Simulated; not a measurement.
## The 1T-PdS2 monolayer between two gates

Wanted: Fermi level and gate voltage of the 1T-PdS2 monolayer as it is charged.

Program: an electronic-structure code. Level of theory: plane-wave DFT, PBE-D3(BJ), built-in PAW. Results are calculated unless marked as measured.

## Step 1: The starting structure

The cell holds 3 atoms: 2 S and 1 Pd. Its edges and angles: a = 3.550 Å, b = 3.550 Å, c = 35.378 Å, α = 90.0°, β = 90.0°, γ = 120.0°. Vacuum lies along c.

## Step 2: Relaxing the slab

The starting cell is a guess, so the in-plane lattice and the atoms are relaxed first, with the slab cut off from its images along the normal.

Input file input.yaml:

```yaml
crystal:
  lattice:
    - [3.55, 0.0, 0.0]
    - [-1.775, 3.0743901834, 0.0]
    - [0.0, 0.0, 35.378263221]
  atoms:
    - { symbol: S, position: [0.6666666667, 0.3333333333, 0.4692146671] }
    - { symbol: Pd, position: [0.0, 0.0, 0.5] }
    - { symbol: S, position: [0.3333333333, 0.6666666667, 0.5307853329] }
  periodic: [true, true, false]
kpoints:
  mp_grid: { grid: [12, 12, 1] }
hamiltonian:
  xc: pbe
  dispersion: d3bj
scf:
  occupations: { method: fermi_dirac, width: 0.05 }
  convergence: { dr2_threshold: 1.0e-09 }
relax:
  f_tol: 0.004
  max_steps: 90
  cell: {}
output:
  write_potential: true
  write_density: true
  volumetric_format: npy
```

Launch:

```sh
dft run input.yaml --threads 4 --pin off --max-ram 8192MiB --backend cpu --events-out ev --progress --plain --runs-dir out
```

Numbers of over 12 decimals in the logs are rounded to 6 here.

Log:

```text
Warning: relax.cell: scf.convergence.dr2_threshold = 1e-9 eV is looser than the 2.02278880489e-10 eV advised for a relaxation that steers and ends on the stress (1e-10 eV for each atom of the cell: 3, times the square of relax.cell.stress_2d_tol = 0.05 N/m over 12.2 Å (the atoms' height at the walk's start and 5 Å past either face), 4.106e-2 GPa, over a crystal's default 0.05). What an SCF threshold leaves in a stress goes as its square root, and in the free energy as the threshold itself, and one threshold admits the most on a small cell: [figures from the program's tests cut] Set scf.convergence.dr2_threshold to 2.02278880489e-10 eV or tighter. [rest of the remark cut]
Engine: dft, x86_64-unknown-linux-gnu
Pseudopotentials: kind: paw
Pseudopotential: S, paw, valence charge 6, recommended cutoff 420 eV (normal), S.paw
Pseudopotential: Pd, paw, valence charge 18, recommended cutoff 420 eV (normal), Pd.paw
Functional definition: PBE
  parameter kappa = 0.804
  parameter beta = 0.066725
  exchange = pbe_x(kappa = kappa, mu = beta*pi^2/3)
  correlation = pbe_c(beta = beta)
Crystal: 3 atoms, lattice volume = 386.121 Å³
Basis set: ecut = 420 eV, 7457 PW (Γ), exchange–correlation on 48×48×480 points (8 copies of the dense FFT grid, shifted against one another)
Bands: 19, of which v1, the nominal top of the filled ones, is band 15 counted from 1 (14 counted from 0)
Symmetry: 12 space group operations
Space group: P-3m1 (ITA 164), of the structure as read, at distance tolerance 7.3e-5 Å
k-points: 19 of 144
Non-local potential: S, projectors of the file, l = 0: 2, l = 1: 2, l = 2: 2
Non-local potential: Pd, projectors of the file, l = 0: 2, l = 1: 2, l = 2: 2, l = 3: 1
PAW form: soft (Blöchl's): semilocal exchange-correlation on the pseudo side does not see the compensation charge
PAW one-centre angular grid: S, 110 points (default); XC on 64 Gauss nodes
PAW one-centre angular grid: Pd, 590 points (default); XC on 64 Gauss nodes
Initial density: superposition of atomic densities (neutral atoms: chi_scale 0, normalization atom), corrected by the library's trained network
Initial wavefunctions: pseudopotential atomic-orbital guess
Functional: x = pbe(κ = 0.804, μ = 0.219515), c = pbe(β = 0.066725)
SCF iter   1: F=—  HF=-8778.041146 eV  |F-HF|=—  |Δ(HF+E_count)|=         —  Δρ=1.90e-3  dr2=1.11e-2  ethr=1.77e-3  ⟨swp⟩=16.1  Hψ=3777  notcnv=0
preconditioner: auto → Resta (q_TF=auto, 1.782 Å⁻¹)  ε∞=1.9  [insulator: Δε(μ)=1.081 eV  Ē_g=9.473 eV  σ=0.050 eV  W_gap=1.00  n_scr=20 (ndim 8)  ℏωp=8.9 eV  f_vac=0.826  D(μ)=0.00/eV (n_scr^D=0)  ε∞_Penn≈1.9  vacuum switching on, ρ_ref=6.5e-3 e/Å³]
SCF iter   2: F=—  HF=-8778.039983 eV  |F-HF|=—  |Δ(HF+E_count)|=   1.16e-3  Δρ=1.02e-3  dr2=3.23e-3  ethr=3.71e-5  ⟨swp⟩=3.4  Hψ=1034  notcnv=0
SCF iter   3: F=—  HF=-8778.040299 eV  |F-HF|=—  |Δ(HF+E_count)|=   3.16e-4  Δρ=8.25e-4  dr2=3.67e-3  ethr=1.08e-5  ⟨swp⟩=3.6  Hψ=878  notcnv=0
SCF iter   4: F=—  HF=-8778.039771 eV  |F-HF|=—  |Δ(HF+E_count)|=   5.28e-4  Δρ=9.40e-5  dr2=4.10e-5  ethr=1.08e-5  ⟨swp⟩=2.6  Hψ=612  notcnv=0
SCF iter   5: F=—  HF=-8778.039729 eV  |F-HF|=—  |Δ(HF+E_count)|=   4.12e-5  Δρ=6.21e-5  dr2=1.30e-5  ethr=1.37e-7  ⟨swp⟩=3.2  Hψ=832  notcnv=0
SCF iter   6: F=—  HF=-8778.039728 eV  |F-HF|=—  |Δ(HF+E_count)|=   1.75e-6  Δρ=2.67e-5  dr2=2.00e-6  ethr=4.34e-8  ⟨swp⟩=2.9  Hψ=740  notcnv=0
SCF iter   7: F=—  HF=-8778.039776 eV  |F-HF|=—  |Δ(HF+E_count)|=   4.80e-5  Δρ=9.42e-6  dr2=3.50e-7  ethr=6.66e-9  ⟨swp⟩=2.7  Hψ=749  notcnv=0
SCF iter   8: F=—  HF=-8778.039776 eV  |F-HF|=—  |Δ(HF+E_count)|=   6.38e-8  Δρ=3.20e-6  dr2=2.87e-8  ethr=1.17e-9  ⟨swp⟩=3.2  Hψ=700  notcnv=0
SCF iter   9: F=-8778.039776 eV  HF=-8778.039776 eV  |F-HF|=7.89e-10  |Δ(HF+E_count)|=   3.32e-9  Δρ=2.65e-7  dr2=2.60e-10  ethr=3.33e-12  ⟨swp⟩=11.1  Hψ=3527  notcnv=0
SCF 1 converged in 9 iterations: F = -8778.039776 eV  dr2 = 2.60e-10
  greatest PAW one-centre occupation: 0.999 electrons in one spin orbital (limit 2), on the Pd atom at site 1 (counted from 0), in its partial waves of l = 0
relax step   1: F+E_penalty+E_count = -8778.03977558 eV  Δ(F+E_penalty+E_count) = +0.000e0 eV  max|allowed force component| = 1.722e0 eV/Å  Δτ_max = 0.0000 Å  P = +4.775 N/m  Ω = 386.121 Å³  fix = [c, alpha, beta]  reactions: c +0.000 N/m  (9 SCF iters, accepted)
Crystal: 3 atoms, lattice volume = 379.732 Å³
Basis set: ecut = 420 eV, 7349 PW (Γ), exchange–correlation on 48×48×480 points (8 copies of the dense FFT grid, shifted against one another)
Initial density: handed on by an earlier stage of this run
Initial wavefunctions: those handed on with the density
iter 1 solved again at ethr=1.04e-4 eV; its pass at ethr=3.10e-3 eV (dr2=3.12e-2 eV) is discarded
SCF iter   1: F=—  HF=-8778.296076 eV  |F-HF|=—  |Δ(HF+E_count)|=         —  Δρ=4.67e-3  dr2=2.93e-2  ethr=1.04e-4  ⟨swp⟩=3.2  Hψ=3253  notcnv=0
preconditioner: auto → Resta (q_TF=auto, 1.787 Å⁻¹)  ε∞=2.0  [insulator: Δε(μ)=1.248 eV  Ē_g=9.030 eV  σ=0.050 eV  W_gap=1.00  n_scr=20 (ndim 8)  ℏωp=8.9 eV  f_vac=0.818  D(μ)=0.00/eV (n_scr^D=0)  ε∞_Penn≈2.0  vacuum switching on, ρ_ref=5.9e-3 e/Å³]
SCF iter   2: F=—  HF=-8778.291415 eV  |F-HF|=—  |Δ(HF+E_count)|=   4.66e-3  Δρ=2.27e-3  dr2=7.13e-3  ethr=9.76e-5  ⟨swp⟩=1.5  Hψ=432  notcnv=0
SCF iter   3: F=—  HF=-8778.291960 eV  |F-HF|=—  |Δ(HF+E_count)|=   5.44e-4  Δρ=9.24e-4  dr2=4.57e-3  ethr=2.38e-5  ⟨swp⟩=2.9  Hψ=773  notcnv=0
SCF iter   4: F=—  HF=-8778.291268 eV  |F-HF|=—  |Δ(HF+E_count)|=   6.92e-4  Δρ=3.01e-4  dr2=2.89e-4  ethr=1.52e-5  ⟨swp⟩=2.8  Hψ=578  notcnv=0
SCF iter   5: F=—  HF=-8778.291257 eV  |F-HF|=—  |Δ(HF+E_count)|=   1.07e-5  Δρ=1.51e-4  dr2=7.28e-5  ethr=9.62e-7  ⟨swp⟩=3.1  Hψ=762  notcnv=0
SCF iter   6: F=—  HF=-8778.291122 eV  |F-HF|=—  |Δ(HF+E_count)|=   1.35e-4  Δρ=5.69e-5  dr2=8.92e-6  ethr=2.43e-7  ⟨swp⟩=2.7  Hψ=674  notcnv=0
SCF iter   7: F=—  HF=-8778.291113 eV  |F-HF|=—  |Δ(HF+E_count)|=   8.38e-6  Δρ=5.19e-6  dr2=1.47e-7  ethr=2.97e-8  ⟨swp⟩=3.0  Hψ=762  notcnv=0
SCF iter   8: F=—  HF=-8778.291162 eV  |F-HF|=—  |Δ(HF+E_count)|=   4.87e-5  Δρ=2.20e-6  dr2=2.00e-8  ethr=4.89e-10  ⟨swp⟩=3.6  Hψ=836  notcnv=0
SCF iter   9: F=—  HF=-8778.291162 eV  |F-HF|=—  |Δ(HF+E_count)|=   3.58e-9  Δρ=6.17e-7  dr2=1.06e-9  ethr=6.68e-11  ⟨swp⟩=3.0  Hψ=692  notcnv=0
SCF iter  10: F=-8778.291162 eV  HF=-8778.291162 eV  |F-HF|=6.91e-11  |Δ(HF+E_count)|=  3.13e-10  Δρ=6.25e-8  dr2=9.03e-12  ethr=3.33e-12  ⟨swp⟩=11.4  Hψ=2763  notcnv=0
SCF 2 converged in 10 iterations: F = -8778.291162 eV  dr2 = 9.03e-12
relax step   2: F+E_penalty+E_count = -8778.29116211 eV  Δ(F+E_penalty+E_count) = -2.514e-1 eV  max|allowed force component| = 3.668e-2 eV/Å  Δτ_max = 0.1601 Å  P = -0.109 N/m  Ω = 379.732 Å³  energy of the carried Pulay correction = +1.932e-4 eV  fix = [c, alpha, beta]  reactions: c -0.000 N/m  (10 SCF iters, accepted)
Crystal: 3 atoms, lattice volume = 378.378 Å³
Basis set: ecut = 420 eV, 7337 PW (Γ), exchange–correlation on 48×48×480 points (8 copies of the dense FFT grid, shifted against one another)
iter 1 solved again at ethr=8.84e-7 eV; its pass at ethr=3.10e-3 eV (dr2=2.65e-4 eV) is discarded
SCF iter   1: F=—  HF=-8778.291784 eV  |F-HF|=—  |Δ(HF+E_count)|=         —  Δρ=3.11e-4  dr2=3.22e-4  ethr=8.84e-7  ⟨swp⟩=3.6  Hψ=2936  notcnv=0
preconditioner: auto → Resta (q_TF=auto, 1.788 Å⁻¹)  ε∞=2.0  [insulator: Δε(μ)=1.236 eV  Ē_g=9.028 eV  σ=0.050 eV  W_gap=1.00  n_scr=20 (ndim 8)  ℏωp=9.0 eV  f_vac=0.818  D(μ)=0.00/eV (n_scr^D=0)  ε∞_Penn≈2.0  vacuum switching on, ρ_ref=5.9e-3 e/Å³]
SCF iter   2: F=—  HF=-8778.291796 eV  |F-HF|=—  |Δ(HF+E_count)|=   1.18e-5  Δρ=2.86e-4  dr2=3.79e-4  ethr=8.84e-7  ⟨swp⟩=2.5  Hψ=628  notcnv=0
SCF iter   3: F=—  HF=-8778.291734 eV  |F-HF|=—  |Δ(HF+E_count)|=   6.19e-5  Δρ=1.09e-4  dr2=2.10e-5  ethr=8.84e-7  ⟨swp⟩=3.4  Hψ=718  notcnv=0
SCF iter   4: F=—  HF=-8778.291623 eV  |F-HF|=—  |Δ(HF+E_count)|=   1.11e-4  Δρ=1.75e-5  dr2=7.59e-7  ethr=7.01e-8  ⟨swp⟩=2.8  Hψ=654  notcnv=0
SCF iter   5: F=—  HF=-8778.291670 eV  |F-HF|=—  |Δ(HF+E_count)|=   4.66e-5  Δρ=4.64e-6  dr2=5.48e-8  ethr=2.53e-9  ⟨swp⟩=3.5  Hψ=827  notcnv=0
SCF iter   6: F=—  HF=-8778.291670 eV  |F-HF|=—  |Δ(HF+E_count)|=   1.33e-8  Δρ=2.60e-6  dr2=2.01e-8  ethr=1.83e-10  ⟨swp⟩=2.7  Hψ=715  notcnv=0
SCF iter   7: F=-8778.291670 eV  HF=-8778.291670 eV  |F-HF|=5.04e-10  |Δ(HF+E_count)|=   4.07e-9  Δρ=4.02e-7  dr2=4.24e-10  ethr=3.33e-12  ⟨swp⟩=10.4  Hψ=3315  notcnv=0
SCF 3 converged in 7 iterations: F = -8778.291670 eV  dr2 = 4.24e-10
relax step   3: F+E_penalty+E_count = -8778.29166968 eV  Δ(F+E_penalty+E_count) = -5.076e-4 eV  max|allowed force component| = 3.381e-3 eV/Å  Δτ_max = 0.0073 Å  P = -0.076 N/m  Ω = 378.378 Å³  energy of the carried Pulay correction = +2.345e-4 eV  fix = [c, alpha, beta]  reactions: c -0.000 N/m  (7 SCF iters, accepted)
[...]
relax step   4: F+E_penalty+E_count = -8778.29171737 eV  Δ(F+E_penalty+E_count) = -4.769e-5 eV  max|allowed force component| = 3.146e-3 eV/Å  Δτ_max = 0.0013 Å  P = -0.019 N/m  Ω = 377.889 Å³  energy of the carried Pulay correction = +2.495e-4 eV  fix = [c, alpha, beta]  reactions: c -0.000 N/m  (6 SCF iters, accepted)
Initial wavefunctions: pseudopotential atomic-orbital guess (no wavefunctions were taken with the density)
iter 1 solved again at ethr=9.42e-7 eV; its pass at ethr=3.10e-3 eV (dr2=2.83e-4 eV) is discarded
SCF iter   1: F=—  HF=-8778.291564 eV  |F-HF|=—  |Δ(HF+E_count)|=         —  Δρ=1.38e-5  dr2=1.21e-7  ethr=9.42e-7  ⟨swp⟩=4.4  Hψ=4821  notcnv=0
eigensolver tolerance schedule: the retry pair's looser diagonalisation over-reported the residual by 2336.73 of it (diagonalisation noise at 2.45 of the residual, at the tolerance the schedule requests for it); recorded, not acted on — ethr = c·dr2/N_el stays at c = 1.0e-1
preconditioner: auto → Resta (q_TF=auto, 1.789 Å⁻¹)  ε∞=2.0  [insulator: Δε(μ)=1.229 eV  Ē_g=9.032 eV  σ=0.050 eV  W_gap=1.00  n_scr=20 (ndim 8)  ℏωp=9.0 eV  f_vac=0.818  D(μ)=0.00/eV (n_scr^D=0)  ε∞_Penn≈2.0  vacuum switching on, ρ_ref=5.9e-3 e/Å³]
SCF iter   2: F=—  HF=-8778.291498 eV  |F-HF|=—  |Δ(HF+E_count)|=   6.59e-5  Δρ=6.58e-6  dr2=2.73e-8  ethr=4.03e-10  ⟨swp⟩=5.4  Hψ=1296  notcnv=0
SCF iter   3: F=—  HF=-8778.291498 eV  |F-HF|=—  |Δ(HF+E_count)|=   2.13e-8  Δρ=1.81e-6  dr2=1.46e-8  ethr=9.08e-11  ⟨swp⟩=2.9  Hψ=763  notcnv=0
SCF iter   4: F=—  HF=-8778.291498 eV  |F-HF|=—  |Δ(HF+E_count)|=  5.86e-10  Δρ=1.31e-6  dr2=7.74e-9  ethr=4.88e-11  ⟨swp⟩=3.0  Hψ=712  notcnv=0
SCF iter   5: F=—  HF=-8778.291498 eV  |F-HF|=—  |Δ(HF+E_count)|=  9.37e-10  Δρ=5.60e-7  dr2=1.16e-9  ethr=2.58e-11  ⟨swp⟩=1.6  Hψ=432  notcnv=0
SCF iter   6: F=-8778.291498 eV  HF=-8778.291498 eV  |F-HF|=2.02e-10  |Δ(HF+E_count)|=  5.57e-10  Δρ=8.12e-8  dr2=1.33e-11  ethr=3.33e-12  ⟨swp⟩=15.3  Hψ=3055  notcnv=0
SCF 5 converged in 6 iterations: F = -8778.291498 eV  dr2 = 1.33e-11
relax step   5: F+E_penalty+E_count = -8778.29149774 eV  Δ(F+E_penalty+E_count) = +2.196e-4 eV  max|allowed force component| = 3.023e-3 eV/Å  Δτ_max = 0.0000 Å  P = -0.020 N/m  Ω = 377.889 Å³  fix = [c, alpha, beta]  reactions: c -0.000 N/m  stress off target by 2.00e-2 N/m on what of the cell is left free  SCF on the basis re-selected at this cell (its energy is not comparable with the rows above)  (6 SCF iters)
basis re-selected at this cell: Δ(F+E_penalty+E_count) = +2.196e-4 eV, ΔP = -0.001 N/m vs the last step (what re-selecting the basis moved, of the pressure what is left beyond the Pulay correction that the steps carried, after the strain that the cell walked since its last selection, with what the two solves' SCF thresholds leave and, on support functions, any second-order correction that the steps lacked; it is no m [...]
SCF converged after 6 iterations
Free energy (F): -8778.291498 eV
Harris-Foulkes:  -8778.291498 eV  (|F-HF|=2.02e-10)
Internal energy: -8778.291497 eV  (E = F + TS)
E sigma→0 (E₀):  -8778.291497 eV
Entropy (-TS):   -0.000001 eV (-0.000 meV/atom)
Fermi energy:    -5.666712 eV
--- Per-component energies (eV) ---
  E_band       = -764.954900
  E_kinetic    = 723.058897
  E_local      = -61983.067469  (includes V_loc(G=0)·N_el)
  E_nonlocal   = 272.187091
  E_hartree    = 30472.192877
  E_xc         = -361.906832
  E_vxc        = -385.208979  (∫ρ·V_xc dr)
  E_paw        = -4948.824376  (= ΣΔE_a)
  E_vpaw       = -336.310225  (= ΣTr[D̂ρ^β])
  E_aug_tail   = 0.000213  (compensation charges beyond the density's cutoff)
  E_ewald      = 27048.856735
  E_disp       = -0.788632  (pairwise vdW)
  E_smearing   = -0.000001  (= −TS)
  E_closure    = -0.000000  (closes the sum)
  Σ components = -8778.291498   (vs F -8778.291498, Δ=0.00e0)
--- Forces (eV/Å), atoms counted from 1 ---
  atom   1  S      0.00000000    -0.00000000     0.00302327
  atom   2  Pd    -0.00000000     0.00000000     0.00000000
  atom   3  S     -0.00000000     0.00000000    -0.00302327
  max |Σ_I F_I| component: 2.31e-18 eV/Å
--- 2D stress c σ (N/m, compression-positive) ---
       -0.019952       0.000000       0.000000
        0.000000      -0.019952       0.000000
        0.000000       0.000000      -0.000000
  P = ½ c Tr σ = -0.0200 N/m
--- Band table (eV; the first three rows and the last of 19) ---
  k-point 0: bands = [... 11 lower, -7.3059, -6.9332, -6.2891, -6.2891, -3.7124, -3.7124, -0.6951, -0.4372]
  k-point 1: bands = [... 11 lower, -7.4726, -6.8096, -6.3864, -6.2945, -4.0846, -3.8029, -0.5366, -0.3180]
  k-point 2: bands = [... 11 lower, -7.8694, -6.6212, -6.5238, -6.3809, -4.7980, -3.9720, -0.1478, -0.0049]
  k-point 18: bands = [... 11 lower, -8.9097, -8.4610, -7.3619, -7.3619, -4.7434, -4.7434, 1.4145, 2.6502]
  the weakly bound empty levels are not read free of the cell's end (no_gap_told)
--- Relaxed structure (4 steps of the walk, 4 accepted, 1 SCFs on fresh bases) ---
  F+E_penalty+E_count = -8778.29149774 eV   max|allowed force component| = 3.023e-3 eV/Å   (the final SCF, on the basis selected at the relaxed cell)
  cell:  # Å, volume = 377.8894 Å³
    - [3.511954, 0, 0]
    - [-1.755977, 3.041441, 0]
    - [0, 0, 35.378263221]
  atoms:
    - { symbol: S, position: [0.666667, 0.333333, 0.464445] }
    - { symbol: Pd, position: [0, 0, 0.500000] }
    - { symbol: S, position: [0.333333, 0.666667, 0.535555] }
```

Run time: 7.5 s. Hardware: 4 threads of AMD EPYC 9R14 (Zen 4), shared host; peak memory 0.75 GiB; 27 s of CPU time.

Step by step:

```
step  energy less that of the first step (eV)  largest force component (eV/Å)  volume (Å³)
   1                                   0.0000                          1.7217       386.12
   2                                  -0.2514                          0.0367       379.73
   3                                  -0.2519                          0.0034       378.38
   4                                  -0.2519                          0.0031       377.89
  5*                                  -0.2517                          0.0030       377.89
```

Relaxation steps marked * repeat the geometry before them on a plane-wave basis chosen anew for their cell, so energy and pressure can jump there.

Forces are held to the 12 operations that the run works with; a distortion that breaks them can't arise in this run.

```
cell as run  before  after  change
      a (Å)   3.550  3.512  -1.1 %
      b (Å)   3.550  3.512  -1.1 %
```

The atoms that moved most (Å, along periodic axes as changes of fractional coordinates times the final cell, across vacuum about the mean position):

```
atom     dx     dy      dz  length
  S1  0.000  0.000  -0.169   0.169
  S3  0.000  0.000   0.169   0.169
```

The relaxed structure:

```xyz
3
Lattice="3.5120 0.0000 0.0000 -1.7560 3.0414 0.0000 0.0000 0.0000 35.3783" Properties=species:S:1:pos:R:3
S     1.7560    1.0138   16.4313
Pd    0.0000    0.0000   17.6891
S     0.0000    2.0276   18.9470
```

The lattice constant a goes from 3.550 to 3.512 Å.

[end of part 1 of 4]

[Logs are printed without paths, hosts, clocks, repeated set-up lines and the standing remarks that a program may print on its own settings, such as how far it seeks lower states.]

[Hosts, paths, dates, database ids (printed as entryN), source tags and the programs' standing remarks are cut or masked in the printed files.]

[Maps of the electrostatic potential energy from the program leave out the sawtooth potential of an applied field or a dipole correction, so their vacuum need not be flat; planar profiles and work functions include it.]
